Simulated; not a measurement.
**TbO2 (Fm-3m): Hubbard U and Hund's J by constrained RPA**

Wanted: the parameters of a Hubbard-Kanamori model for TbO2 (Fm-3m).

Main program and level: unnamed code; non-magnetic LDA, then constrained RPA, plane waves, PAW.

## Step 1: The structure

It takes space group Fm-3m (No. 225, cubic). The conventional cell has a = 5.220 Å, b = 5.220 Å, c = 5.220 Å, α = 90.00°, β = 90.00°, γ = 90.00°. Nearest to Tb lie 8 O at 2.26 Å. O has 4 Tb at 2.26 Å nearest. Farther neighbours and most contacts between anions are not listed.

The cell and positions come from the Crystallography Open Database and are kept as given unless a step says otherwise. The program's search for lower electronic states was switched off, so nothing shows that the state found is the lowest. Spin-orbit coupling is left out unless a step names it. The default PAW set here is soft_2. Its files were made with PBE.

## Step 2: LDA bands and orbital weights

This step: DFT, LDA, plane waves, PAW.

input.yaml reads:

```yaml
crystal:
  lattice:
    - [-2.61, -2.61, 0.0]
    - [-2.61, 0.0, -2.61]
    - [0.0, -2.61, -2.61]
  atoms:
    - { symbol: Tb, position: [0.0, 0.0, 0.0] }
    - { symbol: O, position: [0.25, 0.25, 0.25] }
    - { symbol: O, position: [0.75, 0.75, 0.75] }
kpoints:
  mp_grid: { grid: [12, 12, 12] }
  band_path:
    path:
      - [[0.0, 0.0, 0.0], [0.5, 0.0, 0.5], [0.625, 0.25, 0.625]]
      - [[0.375, 0.375, 0.75], [0.0, 0.0, 0.0], [0.5, 0.5, 0.5], [0.5, 0.25, 0.75], [0.5, 0.0, 0.5]]
    npoints: 10
hamiltonian:
  xc: lda
scf:
  occupations: { method: gaussian, width: 0.08 }
  n_extra_bands: 21
  max_iter: 150
  lower_state_search: "off"
output:
  eigenvalues: true
  fatbands: true
  write_density: true
  write_potential: true
  elf: true
  volumetric_format: npy
```

Started as:

```console
$ dft run input.yaml --threads 4 --pin off --max-ram 14745MiB --backend cpu --events-out ev --progress --plain --runs-dir out
```

Numbers of over 12 decimals in the logs are rounded to 6 here.

The log of the run:

```text
Tb: projections on atomic orbitals take those of the free atom [Kr 4d10] 4f9 5s2 5p6 5d0 6s2, of charge +0.00 (hamiltonian.pseudopotentials.projection_atoms); the dataset's partial waves leave at most 4.5e-4 of an orbital's norm unspanned inside its sphere
scf.n_extra_bands = 21 over 16 filled bands (N_el = 31.0): the run solves 37 bands
Engine: dft, aarch64-unknown-linux-gnu
Pseudopotentials: kind: paw
Pseudopotential: Tb, paw, valence charge 19, recommended cutoff 420 eV (normal), Tb.paw
Pseudopotential: O, paw, valence charge 6, recommended cutoff 420 eV (normal), O.paw
Functional definition: SPW92
  exchange = slater_x
  correlation = pw_c
Crystal: 3 atoms, lattice volume = 35.559 Å³
Basis set: ecut = 420 eV, 725 PW (Γ)
Bands: 37, of which v1, the nominal top of the filled ones, is band 16 counted from 1 (15 counted from 0)
Symmetry: 48 space group operations
Space group: Fm-3m (ITA 225), of the structure as read, at distance tolerance 3.3e-5 Å
k-points: 72 of 1728
Non-local potential: Tb, projectors of the file, l = 0: 3, l = 1: 2, l = 2: 2, l = 3: 3
Non-local potential: O, projectors of the file, l = 0: 2, l = 1: 2, l = 2: 1
PAW form: soft (Blöchl's): semilocal exchange-correlation on the pseudo side does not see the compensation charge
PAW frozen core: Tb, regenerated for the run's functional, and the local potential with it (the file was generated under x = pbe(κ = 0.804, μ = 0.219515), c = pbe(β = 0.066725))
PAW frozen core: O, regenerated for the run's functional, and the local potential with it (the file was generated under x = pbe(κ = 0.804, μ = 0.219515), c = pbe(β = 0.066725))
PAW one-centre angular grid: Tb, 590 points (default); XC on 64 Gauss nodes
PAW one-centre angular grid: O, 110 points (default); XC on 64 Gauss nodes
Initial density: superposition of atomic densities (neutral atoms: chi_scale 0, normalization atom), corrected by the library's trained network
Initial wavefunctions: pseudopotential atomic-orbital guess
Functional: x = slater, c = lda
SCF iter   1: F=—  HF=-10843.176130 eV  |F-HF|=—  |Δ(HF+E_count)|=         —  Δρ=6.25e-2  dr2=1.27e0  ethr=1.77e-3  ⟨swp⟩=5.3  Hψ=12527  notcnv=0  defer=353
preconditioner: auto → LDOS  [metal: Δε(μ)=0.003 eV  Ē_g=23.285 eV  σ=0.080 eV  W_gap=0.02  n_scr=14 (ndim 8)  ℏωp=33.5 eV  f_vac=0.064  D(μ)=15.79/eV (n_scr^D=410)  β→1.0]
SCF iter   2: F=—  HF=-10843.088826 eV  |F-HF|=—  |Δ(HF+E_count)|=   8.73e-2  Δρ=1.62e-2  dr2=5.75e-2  ethr=1.77e-3  ⟨swp⟩=2.0  Hψ=3809  notcnv=0  defer=870
SCF iter   3: F=—  HF=-10843.079067 eV  |F-HF|=—  |Δ(HF+E_count)|=   9.76e-3  Δρ=1.57e-2  dr2=5.92e-2  ethr=1.86e-4  ⟨swp⟩=2.5  Hψ=3186  notcnv=0  defer=881
SCF iter   4: F=—  HF=-10843.064635 eV  |F-HF|=—  |Δ(HF+E_count)|=   1.44e-2  Δρ=2.91e-3  dr2=2.50e-3  ethr=1.86e-4  ⟨swp⟩=2.0  Hψ=1920  notcnv=0  defer=881
SCF iter   5: F=—  HF=-10843.064436 eV  |F-HF|=—  |Δ(HF+E_count)|=   1.99e-4  Δρ=7.38e-4  dr2=8.09e-5  ethr=8.07e-6  ⟨swp⟩=1.0  Hψ=2264  notcnv=0  defer=880
SCF iter   6: F=—  HF=-10843.064425 eV  |F-HF|=—  |Δ(HF+E_count)|=   1.10e-5  Δρ=3.32e-4  dr2=3.37e-5  ethr=2.61e-7  ⟨swp⟩=2.5  Hψ=2726  notcnv=0  defer=880
SCF iter   7: F=—  HF=-10843.064424 eV  |F-HF|=—  |Δ(HF+E_count)|=   9.10e-7  Δρ=2.16e-4  dr2=1.61e-5  ethr=1.09e-7  ⟨swp⟩=1.2  Hψ=1872  notcnv=0  defer=880
SCF iter   8: F=—  HF=-10843.064423 eV  |F-HF|=—  |Δ(HF+E_count)|=   8.37e-7  Δρ=1.16e-4  dr2=4.46e-6  ethr=5.20e-8  ⟨swp⟩=1.0  Hψ=1783  notcnv=0  defer=880
SCF iter   9: F=—  HF=-10843.064423 eV  |F-HF|=—  |Δ(HF+E_count)|=   3.22e-7  Δρ=3.06e-5  dr2=3.17e-7  ethr=1.44e-8  ⟨swp⟩=1.0  Hψ=1783  notcnv=0  defer=880
SCF iter  10: F=-10843.064423 eV  HF=-10843.064423 eV  |F-HF|=1.48e-8  |Δ(HF+E_count)|=   2.10e-8  Δρ=6.25e-6  dr2=1.34e-8  ethr=3.23e-10  ⟨swp⟩=7.6  Hψ=12894  notcnv=0
SCF 1 converged in 10 iterations: F = -10843.064423 eV  dr2 = 1.34e-8
  greatest PAW one-centre occupation: 0.995 electrons in one spin orbital (limit 2), on the Tb atom at site 0 (counted from 0), in its partial waves of l = 0
NSCF: frozen V_eff on 62 k-points
SCF converged after 10 iterations
Free energy (F): -10843.064423 eV
Harris-Foulkes:  -10843.064423 eV  (|F-HF|=1.48e-8)
Internal energy: -10842.995901 eV  (E = F + TS)
E sigma→0 (E₀):  -10843.030162 eV
Entropy (-TS):   -0.068522 eV (-22.841 meV/atom)
Fermi energy:    12.329328 eV
--- Per-component energies (eV) ---
  E_band       = 80.040506
  E_kinetic    = 714.489003
  E_local      = -3028.341521  (includes V_loc(G=0)·N_el)
  E_nonlocal   = 758.582322
  E_hartree    = 1190.405659
  E_xc         = -338.138957
  E_vxc        = -398.022090  (∫ρ·V_xc dr)
  E_paw        = -6790.819734  (= ΣΔE_a)
  E_vpaw       = -347.489007  (= ΣTr[D̂ρ^β])
  E_aug_tail   = 0.004884  (compensation charges beyond the density's cutoff)
  E_ewald      = -3350.798673
  E_core_change = 1.621114  (= ΣΔE_core)
  E_smearing   = -0.068522  (= −TS)
  E_closure    = 0.000000  (closes the sum)
  Σ components = -10843.064423   (vs F -10843.064423, Δ=0.00e0)
--- Band table (eV; the first three rows and the last of 72) ---
  k-point 0: bands = [... 12 lower, 12.2248, 12.2356, 12.2356, 12.2356, 13.0360, 13.0360, 13.0360, 18.4072, ... 17 higher]
  k-point 1: bands = [... 12 lower, 12.2351, 12.2351, 12.2357, 12.2359, 12.9548, 12.9836, 12.9836, 18.5063, ... 17 higher]
  k-point 2: bands = [... 12 lower, 12.2320, 12.2320, 12.2367, 12.2691, 12.7658, 12.8682, 12.8682, 18.7420, ... 17 higher]
  k-point 71: bands = [... 12 lower, 12.1703, 12.2069, 12.2069, 12.3402, 12.3843, 12.3843, 13.1215, 18.3364, ... 17 higher]
```

It took 2.2 s on 4 threads of Arm Neoverse V2, shared host; peak memory 0.38 GiB; 7.7 s of CPU time.

Electronic bands along the path, in eV, zero at the Fermi level:

| point | band 13 | band 14 | band 15 | band 16 | band 17 | band 18 | band 19 | band 20 |
| --- | --- | --- | --- | --- | --- | --- | --- | --- |
| Γ | -0.10 | -0.09 | -0.09 | -0.09 | 0.71 | 0.71 | 0.71 | 6.08 |
| halfway | -0.17 | -0.06 | -0.06 | 0.09 | 0.09 | 0.45 | 0.45 | 6.23 |
| X | -0.23 | -0.15 | -0.15 | -0.05 | 0.16 | 0.16 | 0.89 | 5.27 |
| halfway | -0.18 | -0.15 | -0.14 | -0.05 | 0.11 | 0.15 | 0.86 | 5.43 |
| U | -0.16 | -0.13 | -0.10 | -0.03 | 0.03 | 0.13 | 0.75 | 5.71 |
| jump to K | -0.16 | -0.13 | -0.10 | -0.03 | 0.03 | 0.13 | 0.75 | 5.71 |
| halfway | -0.14 | -0.11 | -0.05 | 0.07 | 0.17 | 0.25 | 0.45 | 6.36 |
| Γ | -0.10 | -0.09 | -0.09 | -0.09 | 0.71 | 0.71 | 0.71 | 6.08 |
| halfway | -0.11 | -0.11 | -0.09 | -0.01 | 0.23 | 0.44 | 0.44 | 6.65 |
| L | -0.24 | -0.14 | -0.14 | -0.09 | 0.27 | 0.42 | 0.42 | 6.84 |
| halfway | -0.19 | -0.14 | -0.09 | -0.06 | 0.18 | 0.23 | 0.47 | 6.11 |
| W | -0.16 | -0.12 | -0.12 | 0.01 | 0.06 | 0.06 | 0.79 | 6.01 |
| halfway | -0.15 | -0.15 | -0.14 | -0.04 | 0.08 | 0.13 | 0.84 | 5.59 |
| X | -0.23 | -0.15 | -0.15 | -0.05 | 0.16 | 0.16 | 0.89 | 5.27 |

Of the projections kept (Tb 5d, Tb 4f, O 2p), the largest for each band there; the rest of the weight can lie on other orbitals:

| point | band 13 | band 14 | band 15 | band 16 | band 17 | band 18 | band 19 | band 20 |
| --- | --- | --- | --- | --- | --- | --- | --- | --- |
| Γ | Tb 4f 0.94 | Tb 4f 1.00 | Tb 4f 1.00 | Tb 4f 1.00 | Tb 4f 0.55 | Tb 4f 0.55 | Tb 4f 0.55 | Tb 5d 0.99 |
| X | Tb 4f 1.00 | Tb 4f 1.00 | Tb 4f 1.00 | Tb 4f 0.98 | Tb 4f 0.85 | Tb 4f 0.85 | O 2p 0.55 | Tb 5d 0.66 |
| U | Tb 4f 0.99 | Tb 4f 1.00 | Tb 4f 0.93 | Tb 4f 0.94 | Tb 4f 0.91 | Tb 4f 0.87 | Tb 4f 0.50 | Tb 5d 0.70 |
| K | Tb 4f 0.99 | Tb 4f 1.00 | Tb 4f 0.93 | Tb 4f 0.94 | Tb 4f 0.91 | Tb 4f 0.87 | Tb 4f 0.50 | Tb 5d 0.70 |
| Γ | Tb 4f 0.94 | Tb 4f 1.00 | Tb 4f 1.00 | Tb 4f 1.00 | Tb 4f 0.55 | Tb 4f 0.55 | Tb 4f 0.55 | Tb 5d 0.99 |
| L | Tb 4f 0.99 | Tb 4f 1.00 | Tb 4f 1.00 | Tb 4f 1.00 | Tb 4f 0.76 | Tb 4f 0.70 | Tb 4f 0.70 | Tb 5d 0.96 |

ELF in the ac plane of a cell with a along [110], b along [-110] and c along [001] of the cube at fractional y = 0.000, with atoms of Tb and O within 0.2 Å of it. It is the smooth field of the valence electrons, not physical close to the nuclei.

Ten even steps from '0' (0.01) to '9' (0.79), each cell a mean:
```
597224327857942332486
984489844899636996369
532898973354259889524
004985894000179669720
004899984000279999620
002577752000136776310
000112110000001111000
001234321000013443100
003799973000158998510
004998994000279889720
113985893111269669611
753699963577448998437
885367635988744774389
278211128824951111595
```
Columns run along a (7.4 Å), rows up along c (5.2 Å), edges of the conventional cell, whose origin can differ from the input's. Atoms in or near the plane, at fractional coordinates: Tb at (0.50, 0.00), Tb at (0.00, 0.00), O at (0.75, 0.75), O at (0.25, 0.75), O at (0.75, 0.25), O at (0.25, 0.25).

Valence density in the ac plane of a cell with a along [110], b along [-110] and c along [001] of the cube at fractional y = 0.000, with atoms of Tb and O within 0.2 Å of it. It is the smooth field of the valence electrons, not physical close to the nuclei.

Values in e/Å³, 8 rows by 16 columns, each cell a mean:
```
10  3  1  1  1  0  2  7 10  3  1  1  1  0  2  7
 1  0  1  4  5  2  0  1  1  0  1  4  5  2  0  1
 0  0  1  3  4  1  0  0  0  0  1  3  4  1  0  0
 0  0  0  0  0  0  0  0  0  0  0  0  0  0  0  0
 0  0  0  0  1  0  0  0  0  0  0  0  1  0  0  0
 0  0  1  4  5  2  0  0  0  0  1  4  5  2  0  0
 1  1  1  3  4  1  1  1  1  1  1  3  4  1  1  1
14  4  1  0  0  0  2 10 14  4  1  0  0  0  2 10
```
Columns run along a (7.4 Å), rows up along c (5.2 Å), edges of the conventional cell, whose origin can differ from the input's. Atoms in or near the plane, at fractional coordinates: Tb at (0.50, 0.00), Tb at (0.00, 0.00), O at (0.75, 0.75), O at (0.25, 0.75), O at (0.75, 0.25), O at (0.25, 0.25).

(Continued in part 2 of 2.)

[Paths, hosts, dates, memory and timing lines, banners, echoed tables and standing remarks are left out of the program output.]

[Logs are printed without paths, hosts, clocks, repeated set-up lines and the standing remarks that a program may print on its own settings, such as how far it seeks lower states.]

[Runs of the session that timed out or met a known fault of the program may be left out.]

[Hosts, paths, dates, database ids (printed as entryN), source tags and the programs' standing remarks are cut or masked in the printed files.]
